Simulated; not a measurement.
# Calculated records

```cif
data_baag3br3o
_symmetry_space_group_name_H-M 'P4/mmm'
_symmetry_Int_Tables_number 123
_cell_length_a 3.8409
_cell_length_b 3.8409
_cell_length_c 12.3276
_cell_angle_alpha 90.000
_cell_angle_beta 90.000
_cell_angle_gamma 90.000
_cell_volume 181.87
loop_
_atom_site_label
_atom_site_type_symbol
_atom_site_symmetry_multiplicity
_atom_site_Wyckoff_symbol
_atom_site_fract_x
_atom_site_fract_y
_atom_site_fract_z
_atom_site_occupancy
Ag1 Ag 2 h 0.50000 0.50000 0.18808 1
Ag2 Ag 1 b 0.00000 0.00000 0.50000 1
Ba1 Ba 1 a 0.00000 0.00000 0.00000 1
Br1 Br 2 g 0.00000 0.00000 0.25784 1
Br2 Br 1 d 0.50000 0.50000 0.50000 1
O1 O 1 c 0.50000 0.50000 0.00000 1
_calc_subject '(BaO)1(AgBr)3 [001] superlattice, started as rocksalt type: the cell at rest'
_calc_method 'DFT PBEsol, scalar-relativistic, plane waves, PAW'
_calc_program 'unnamed code'
_calc_settings_of_one_run 'cutoff 420 eV, 8×8×4 k-mesh, Methfessel-Paxton occupations, smearing width 0.15 eV'
_calc_cost '4 runs, 81 s in all on 8 threads of Arm Neoverse V2, shared host (the runs of this entry)'
_calc_notes 'The structure was built from a prototype and need not be the compound’s stable phase. Spin-orbit coupling is left out, which can matter for the heavy elements here. The starting cell was built on a prototype and not taken from a measurement, so the phase need not exist.'
_calc_space_group_after_relaxation_within_0p01_a 'P4/mmm'
_calc_lattice_constant_a '3.841 Å'
_calc_lattice_constant_b '3.841 Å'
_calc_lattice_constant_c '12.328 Å'
_calc_volume_per_atom '22.7 Å³'
```

[Logs are printed without paths, hosts, clocks, repeated set-up lines and the standing remarks that a program may print on its own settings, such as how far it seeks lower states.]

[Hosts, paths, dates, database ids (printed as entryN), source tags and the programs' standing remarks are cut or masked in the printed files.]
